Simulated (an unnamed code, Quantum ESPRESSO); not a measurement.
# STM maps of 1T-TiSe2, 1 layer, part 2 of 4

What would a tunnelling microscope show on 1T-TiSe2, 1 layer at either bias?

Quantum ESPRESSO 7.5; plane-wave DFT, PBE, GBRV ultrasoft pseudopotentials; geometry and cross-check by the unnamed code with PAW datasets.

So far. Step 2 (Relaxation with the unnamed code): The relaxation lowers the energy by 74 meV an atom.

## 3. Ground state

Both faces are alike, so no dipole correction is needed.

Level of this step: plane-wave DFT, PBE, GBRV ultrasoft pseudopotentials (Quantum ESPRESSO 7.5).

Contents of scf.in:

```
&control
  prefix = 'scf'
  outdir = './out'
  pseudo_dir = './pseudo'
  calculation = 'scf'
  tprnfor = .true.
/
&system
  ibrav = 0
  nat = 3
  ntyp = 2
  ecutwfc = 40
  ecutrho = 200
  occupations = 'smearing'
  smearing = 'gaussian'
  degauss = 0.01
/
&electrons
  conv_thr = 1e-07
  mixing_beta = 0.4
  electron_maxstep = 120
  mixing_mode = 'local-TF'
/
ATOMIC_SPECIES
  Se  78.9710  se_pbe_v1.uspp.F.UPF
  Ti  47.8670  ti_pbe_v1.4.uspp.F.UPF
CELL_PARAMETERS angstrom
  3.54000000000178 0.00000000000000 0.00000000000000
  -1.77000000000089 3.06572992939846 0.00000000000000
  0.00000000000000 0.00000000000000 19.40493759120000
ATOMIC_POSITIONS crystal
  Se  0.666666666667 0.333333333333 0.420195145992
  Ti  0.000000000000 0.000000000000 0.500000000000
  Se  0.333333333333 0.666666666667 0.579804854008
K_POINTS automatic
  12 12 1 0 0 0
```

Launch:

```sh
$ OMP_NUM_THREADS=1 mpirun -n 4 pw.x -nk 4 -in scf.in > scf.out
```

Log:

```text
Program PWSCF v.7.5 starts
[citation notice left out]

     Parallel version (MPI & OpenMP), running on       4 processor cores
     Number of MPI processes:                 4
     Threads/MPI process:                     1

     MPI processes distributed on     1 nodes
[...]
Current dimensions of program PWSCF are:
     Max number of different atomic species (ntypx) = 10
     Max number of k-points (npk) =  40000
     Max angular momentum in pseudopotentials (lmaxx) =  4
     Message from routine setup:
     using ibrav=0 with symmetry is DISCOURAGED, use correct ibrav instead

     K-points division:     npool     =       4
     Subspace diagonalization in iterative solution of the eigenvalue problem:
     a serial algorithm will be used

     G-vector sticks info
     --------------------
     sticks:   dense  smooth     PW     G-vecs:    dense   smooth      PW
     Sum         613     499    151                67701    48753    8115

     Using Slab Decomposition

     bravais-lattice index     =            0
     lattice parameter (alat)  =       6.6896  a.u.
     unit-cell volume          =    1421.1699 (a.u.)^3
     number of atoms/cell      =            3
     number of atomic types    =            2
     number of electrons       =        24.00
     number of Kohn-Sham states=           16
     kinetic-energy cutoff     =      40.0000  Ry
     charge density cutoff     =     200.0000  Ry
     scf convergence threshold =      1.0E-07
     mixing beta               =       0.4000
     number of iterations used =            8  local-TF  mixing
     Exchange-correlation=  SLA  PW   PBX  PBC
                           (   1   4   3   4   0   0   0)

     celldm(1)=   6.689630  celldm(2)=   0.000000  celldm(3)=   0.000000
     celldm(4)=   0.000000  celldm(5)=   0.000000  celldm(6)=   0.000000

     crystal axes: (cart. coord. in units of alat)
               a(1) = (   1.000000   0.000000   0.000000 )
               a(2) = (  -0.500000   0.866025   0.000000 )
               a(3) = (   0.000000   0.000000   5.481621 )

     reciprocal axes: (cart. coord. in units 2 pi/alat)
               b(1) = (  1.000000  0.577350 -0.000000 )
               b(2) = (  0.000000  1.154701  0.000000 )
               b(3) = (  0.000000 -0.000000  0.182428 )

     PseudoPot. # 1 for Se read from file:
     ./pseudo/se_pbe_v1.uspp.F.UPF
     Pseudo is Ultrasoft + core correction, Zval =  6.0
     Generated by new atomic code, or converted to UPF format
     Using radial grid of  877 points,  6 beta functions with:
                l(1) =   0
                l(2) =   0
                l(3) =   1
                l(4) =   1
                l(5) =   2
                l(6) =   2
     Q(r) pseudized with  8 coefficients,  rinner =    1.300   1.300   1.300
                                                       1.300   1.300

     PseudoPot. # 2 for Ti read from file:
     ./pseudo/ti_pbe_v1.4.uspp.F.UPF
     Pseudo is Ultrasoft + core correction, Zval = 12.0
     Generated by new atomic code, or converted to UPF format
     Using radial grid of  851 points,  6 beta functions with:
                l(1) =   0
                l(2) =   0
                l(3) =   1
                l(4) =   1
                l(5) =   2
                l(6) =   2
     Q(r) pseudized with  6 coefficients,  rinner =    1.000   1.000   1.000
                                                       1.000   1.000

     atomic species   valence    mass     pseudopotential
     Se                6.00    78.97100     Se( 1.00)
     Ti               12.00    47.86700     Ti( 1.00)

     12 Sym. Ops., with inversion, found

   Cartesian axes

     site n.     atom                  positions (alat units)
         1        Se     tau(   1) = (   0.5000000   0.2886751   2.3033504  )
         2        Ti     tau(   2) = (   0.0000000   0.0000000   2.7408104  )
         3        Se     tau(   3) = (  -0.0000000   0.5773503   3.1782703  )

     number of k points=    19  Gaussian smearing, width (Ry)=  0.0100
                       cart. coord. in units 2pi/alat
        k(    1) = (   0.0000000   0.0000000   0.0000000), wk =   0.0138889
        k(    2) = (   0.0000000   0.0962250   0.0000000), wk =   0.0833333
        k(    3) = (   0.0000000   0.1924501   0.0000000), wk =   0.0833333
        k(    4) = (   0.0000000   0.2886751   0.0000000), wk =   0.0833333
        k(    5) = (   0.0000000   0.3849002   0.0000000), wk =   0.0833333
        k(    6) = (   0.0000000   0.4811252   0.0000000), wk =   0.0833333
        k(    7) = (   0.0000000  -0.5773503   0.0000000), wk =   0.0416667
        k(    8) = (   0.0833333   0.1443376   0.0000000), wk =   0.0833333
        k(    9) = (   0.0833333   0.2405626   0.0000000), wk =   0.1666667
        k(   10) = (   0.0833333   0.3367877   0.0000000), wk =   0.1666667
[...]
k(   19) = (   0.3333333   0.5773503   0.0000000), wk =   0.0277778

     Dense  grid:    67701 G-vectors     FFT dimensions: (  32,  32, 180)

     Smooth grid:    48753 G-vectors     FFT dimensions: (  27,  27, 150)

     Initial potential from superposition of free atoms

     starting charge      22.9998, renormalised to      24.0000

     negative rho (up, down):  4.068E-03 0.000E+00
     Starting wfcs are   18 randomized atomic wfcs

     Self-consistent Calculation

     iteration #  1     ecut=    40.00 Ry     beta= 0.40
     Davidson diagonalization with overlap
     ethr =  1.00E-02,  avg # of iterations =  2.0

     negative rho (up, down):  2.583E-03 0.000E+00

     total energy              =    -206.74192656 Ry
     estimated scf accuracy    <       0.24100030 Ry

     iteration #  2     ecut=    40.00 Ry     beta= 0.40
[...]
negative rho (up, down):  1.258E-03 0.000E+00

[...]
total energy              =    -206.66452661 Ry
     estimated scf accuracy    <       0.16901656 Ry

     iteration #  3     ecut=    40.00 Ry     beta= 0.40
[...]
negative rho (up, down):  1.415E-03 0.000E+00

[...]
total energy              =    -206.70245682 Ry
     estimated scf accuracy    <       0.02501441 Ry

     iteration #  4     ecut=    40.00 Ry     beta= 0.40
[...]
negative rho (up, down):  1.446E-03 0.000E+00

[...]
total energy              =    -206.70283486 Ry
     estimated scf accuracy    <       0.00762901 Ry

     iteration #  5     ecut=    40.00 Ry     beta= 0.40
[...]
negative rho (up, down):  1.424E-03 0.000E+00

[...]
total energy              =    -206.70312008 Ry
     estimated scf accuracy    <       0.00240384 Ry

     iteration #  6     ecut=    40.00 Ry     beta= 0.40
[...]
negative rho (up, down):  1.392E-03 0.000E+00

[...]
total energy              =    -206.70270425 Ry
     estimated scf accuracy    <       0.00187971 Ry

     iteration #  7     ecut=    40.00 Ry     beta= 0.40
[...]
negative rho (up, down):  3.457E-03 0.000E+00

[...]
total energy              =    -206.70252105 Ry
     estimated scf accuracy    <       0.00127677 Ry

     iteration #  8     ecut=    40.00 Ry     beta= 0.40
[...]
negative rho (up, down):  6.941E-03 0.000E+00

[...]
total energy              =    -206.70278152 Ry
     estimated scf accuracy    <       0.00045952 Ry

     iteration #  9     ecut=    40.00 Ry     beta= 0.40
[...]
negative rho (up, down):  6.059E-03 0.000E+00

[...]
total energy              =    -206.70275087 Ry
     estimated scf accuracy    <       0.00022423 Ry

     iteration # 10     ecut=    40.00 Ry     beta= 0.40
[...]
negative rho (up, down):  4.138E-03 0.000E+00

[...]
total energy              =    -206.70279997 Ry
     estimated scf accuracy    <       0.00006181 Ry

     iteration # 11     ecut=    40.00 Ry     beta= 0.40
[...]
negative rho (up, down):  4.072E-03 0.000E+00

[...]
total energy              =    -206.70280636 Ry
     estimated scf accuracy    <       0.00000465 Ry

     iteration # 12     ecut=    40.00 Ry     beta= 0.40
[...]
negative rho (up, down):  4.035E-03 0.000E+00

[...]
total energy              =    -206.70280962 Ry
     estimated scf accuracy    <       0.00000075 Ry

     iteration # 13     ecut=    40.00 Ry     beta= 0.40
[...]
negative rho (up, down):  4.031E-03 0.000E+00

[...]
End of self-consistent calculation

          k = 0.0000 0.0000 0.0000 (  6061 PWs)   bands (ev):

   -58.9088 -35.1310 -35.1155 -35.1155 -14.8736 -13.9558  -5.7283  -3.4381
    -3.4381  -2.6612  -0.8058  -0.8057  -0.7911  -0.7911  -0.4464   2.2182

          k = 0.0000 0.0962 0.0000 (  6093 PWs)   bands (ev):

   -58.9083 -35.1298 -35.1212 -35.1168 -14.8014 -13.9223  -5.6385  -3.7591
    -3.4184  -2.4172  -1.6537  -1.3256  -0.6720  -0.3109  -0.1614   1.8341

          k = 0.0000 0.1925 0.0000 (  6073 PWs)   bands (ev):

   -58.9070 -35.1370 -35.1264 -35.1204 -14.5950 -13.8286  -5.3837  -4.2799
    -3.3777  -2.8318  -2.1819  -1.7971  -0.7820   0.0321   0.0988   1.3178

          k = 0.0000 0.2887 0.0000 (  6068 PWs)   bands (ev):

   -58.9052 -35.1583 -35.1252 -35.1218 -14.2868 -13.6947  -5.0501  -4.7648
    -3.9565  -3.3676  -2.2989  -2.1303  -0.9713   0.1647   0.2604   1.2957

          k = 0.0000 0.3849 0.0000 (  6066 PWs)   bands (ev):

   -58.9034 -35.1795 -35.1301 -35.1172 -13.9385 -13.5536  -5.4132  -4.9675
    -4.3205  -3.4283  -2.6896  -2.2857  -1.1397   0.1476   0.3709   1.6982

          k = 0.0000 0.4811 0.0000 (  6078 PWs)   bands (ev):

   -58.9021 -35.1949 -35.1337 -35.1138 -13.6465 -13.4476  -6.0281  -5.2054
    -4.0200  -3.5151  -3.0320  -2.3218  -1.2458   0.0993   0.4357   2.0707

[...]
the Fermi energy is    -1.2842 ev

!    total energy              =    -206.70280979 Ry
     estimated scf accuracy    <       0.00000003 Ry
     smearing contrib. (-TS)   =      -0.00062868 Ry
     internal energy E=F+TS    =    -206.70218112 Ry

     The total energy is F=E-TS. E is the sum of the following terms:
     one-electron contribution =    -752.07767457 Ry
     hartree contribution      =     376.25368968 Ry
     xc contribution           =     -77.42925673 Ry
     ewald contribution        =     246.55106050 Ry

     convergence has been achieved in  13 iterations

     negative rho (up, down):  4.031E-03 0.000E+00

     Forces acting on atoms (cartesian axes, Ry/au):

     atom    1 type  1   force =     0.00000000    0.00000000   -0.00034809
     atom    2 type  2   force =     0.00000000   -0.00000000    0.00000000
     atom    3 type  1   force =     0.00000000   -0.00000000    0.00034809

     Total force =     0.000492     Total SCF correction =     0.000287
     SCF correction compared to forces is large: reduce conv_thr to get better values

[...]
=------------------------------------------------------------------------------=
   JOB DONE.
=------------------------------------------------------------------------------=
```

This step gave:

* free energy: -2812.3350 eV
* energy at zero smearing: -2812.3307 eV
* Fermi energy: -1.284 eV

## 4. Potential by pp.x

The electrostatic potential (plot_num = 11) is written and averaged over planes.

Contents of pot.in:

```
&inputpp
  prefix = 'scf'
  outdir = './out'
  filplot = 'pot.dat'
  plot_num = 11
/
```

Launch:

```sh
$ OMP_NUM_THREADS=1 mpirun -n 4 pp.x -in pot.in > pot.out
```

Log:

```text
[banner, memory and clock lines left out]
Program POST-PROC v.7.5 starts

          URL

     ./out/scf.save/

     IMPORTANT: XC functional enforced from input :
     Exchange-correlation= PBE
                           (   1   4   3   4   0   0   0)
     Any further DFT definition will be discarded
     Please, verify this is what you really want

     negative rho (up, down):  4.031E-03 0.000E+00

     Calling punch_plot, plot_num =  11
     Writing data to file  pot.dat
     Message from routine chdens:
     namelist plot not found or invalid, exiting
```

Numbers from this step:

- work function of the upper face: 5.359 eV
- slope of the potential above: 3.45e-5 eV/Å
- upper vacuum line continued to the top atoms, over the Fermi level: 5.359 eV
- work function of the lower face: 5.359 eV
- slope of the potential below: -4.28e-5 eV/Å
- lower vacuum line continued to the bottom atoms, over the Fermi level: 5.359 eV

Electrostatic potential energy of an electron; zero at the Fermi level. Table of potential energy, planar mean by z:

z (Å), potential energy, planar mean (eV) and a bar from the least value:
```
      0.0        5.4 ##############################
      0.5        5.4 ##############################
      1.0        5.4 ##############################
      1.5        5.4 ##############################
      2.0        5.4 ##############################
      2.5        5.4 ##############################
      3.0        5.4 ##############################
      3.5        5.4 ##############################
      4.0        5.4 ##############################
      4.5        5.4 ##############################
      5.0        5.4 ##############################
      5.5        5.3 ##############################
      6.0        5.3 ##############################
      6.5        5.0 #############################
      7.0        3.9 ###########################
      7.5       -1.3 ###################
      8.0      -12.2 
      8.5      -10.1 ####
      9.0       -5.0 ############
      9.5      -11.9 
     10.0      -10.5 ###
     10.5       -4.8 #############
     11.0      -11.7 #
     11.5      -10.6 ###
     12.0        0.3 #####################
     12.5        4.2 ############################
     13.0        5.1 ##############################
     13.5        5.3 ##############################
     14.0        5.3 ##############################
     14.5        5.4 ##############################
     15.0        5.4 ##############################
     15.5        5.4 ##############################
     16.0        5.4 ##############################
     16.5        5.4 ##############################
     17.0        5.4 ##############################
     17.5        5.4 ##############################
     18.0        5.4 ##############################
     18.5        5.4 ##############################
     19.0        5.4 ##############################
```

The vacuum is flat to 0.1 meV/Å, so its level is well defined. Inside the slab the curve depends on the local part of the pseudopotentials; only the vacuum level has a meaning of its own.

## 5. Denser mesh at fixed density

An energy window needs more k-points and empty bands than the ground state, and tightly converged tails in the vacuum.

nscf.in is the input of step 3 with these lines changed:

```diff
@@ -1,7 +1,6 @@
 &control
-  prefix = 'scf'
+  prefix = 'nscf'
   outdir = './out'
   pseudo_dir = './pseudo'
-  calculation = 'scf'
-  tprnfor = .true.
+  calculation = 'nscf'
 /
@@ -16,5 +15,6 @@
   degauss = 0.01
+  nbnd = 19
 /
 &electrons
-  conv_thr = 1e-07
+  conv_thr = 1e-09
   mixing_beta = 0.4
@@ -22,2 +22,3 @@
   mixing_mode = 'local-TF'
+  diago_full_acc = .true.
 /
@@ -35,2 +36,2 @@
 K_POINTS automatic
-  12 12 1 0 0 0
+  24 24 1 0 0 0
```

Launch:

```sh
$ cp -r out/scf.save out/nscf.save
$ cp out/scf.xml out/nscf.xml
$ OMP_NUM_THREADS=1 mpirun -n 4 pw.x -nk 1 -in nscf.in > nscf.out
```

Log:

```text
[banner, memory and clock lines left out]
Program PWSCF v.7.5 starts
[citation notice left out]

[...]
Message from routine setup:
[...]
bravais-lattice index     =            0
     lattice parameter (alat)  =       6.6896  a.u.
     unit-cell volume          =    1421.1699 (a.u.)^3
     number of atoms/cell      =            3
     number of atomic types    =            2
     number of electrons       =        24.00
     number of Kohn-Sham states=           19
     kinetic-energy cutoff     =      40.0000  Ry
     charge density cutoff     =     200.0000  Ry
     Exchange-correlation=  SLA  PW   PBX  PBC
                           (   1   4   3   4   0   0   0)

[...]
PseudoPot. # 1 for Se read from file:
     ./pseudo/se_pbe_v1.uspp.F.UPF
     Pseudo is Ultrasoft + core correction, Zval =  6.0
     Generated by new atomic code, or converted to UPF format
     Using radial grid of  877 points,  6 beta functions with:
                l(1) =   0
                l(2) =   0
                l(3) =   1
                l(4) =   1
                l(5) =   2
                l(6) =   2
     Q(r) pseudized with  8 coefficients,  rinner =    1.300   1.300   1.300
                                                       1.300   1.300

     PseudoPot. # 2 for Ti read from file:
     ./pseudo/ti_pbe_v1.4.uspp.F.UPF
     Pseudo is Ultrasoft + core correction, Zval = 12.0
     Generated by new atomic code, or converted to UPF format
     Using radial grid of  851 points,  6 beta functions with:
                l(1) =   0
                l(2) =   0
                l(3) =   1
                l(4) =   1
                l(5) =   2
                l(6) =   2
     Q(r) pseudized with  6 coefficients,  rinner =    1.000   1.000   1.000
                                                       1.000   1.000

     atomic species   valence    mass     pseudopotential
     Se                6.00    78.97100     Se( 1.00)
     Ti               12.00    47.86700     Ti( 1.00)

     12 Sym. Ops., with inversion, found

[...]
number of k points=    61  Gaussian smearing, width (Ry)=  0.0100
[...]
Dense  grid:    67701 G-vectors     FFT dimensions: (  32,  32, 180)

     Smooth grid:    48753 G-vectors     FFT dimensions: (  27,  27, 150)

     The potential is recalculated from file :
     ./out/nscf.save/charge-density

     negative rho (up, down):  4.031E-03 0.000E+00
     Starting wfcs are   18 randomized atomic wfcs +    1 random wfcs

     Band Structure Calculation
     Davidson diagonalization with overlap

     ethr =  4.17E-12,  avg # of iterations = 69.7

     End of band structure calculation

          k = 0.0000 0.0000 0.0000 (  6061 PWs)   bands (ev):

   -58.9131 -35.1351 -35.1196 -35.1196 -14.8750 -13.9570  -5.7298  -3.4404
    -3.4404  -2.6623  -0.8091  -0.8091  -0.7924  -0.7924  -0.4492   2.2158
     2.2158   3.0801   3.5298

          k = 0.0000 0.0481 0.0000 (  6085 PWs)   bands (ev):

   -58.9129 -35.1347 -35.1211 -35.1200 -14.8568 -13.9486  -5.7071  -3.5404
    -3.4352  -2.5803  -1.1610  -1.0656  -0.6697  -0.5455  -0.3385   2.1006
     2.1952   3.1197   3.5594

[...]
the Fermi energy is    -1.2601 ev
     (compare with:    -1.2842 eV, computed in scf)

[...]
```

Read from the output:

| Property | Result |
| --- | --- |
| Fermi energy | -1.260 eV |

(Continued in part 3 of 4.)

[Logs are printed without paths, hosts, clocks, repeated set-up lines and the standing remarks that a program may print on its own settings, such as how far it seeks lower states.]

[Hosts, paths, dates, database ids (printed as entryN), source tags and the programs' standing remarks are cut or masked in the printed files.]

[Maps of the electrostatic potential energy from the unnamed code leave out the sawtooth potential of an applied field or a dipole correction, so their vacuum need not be flat; planar profiles and work functions include it.]
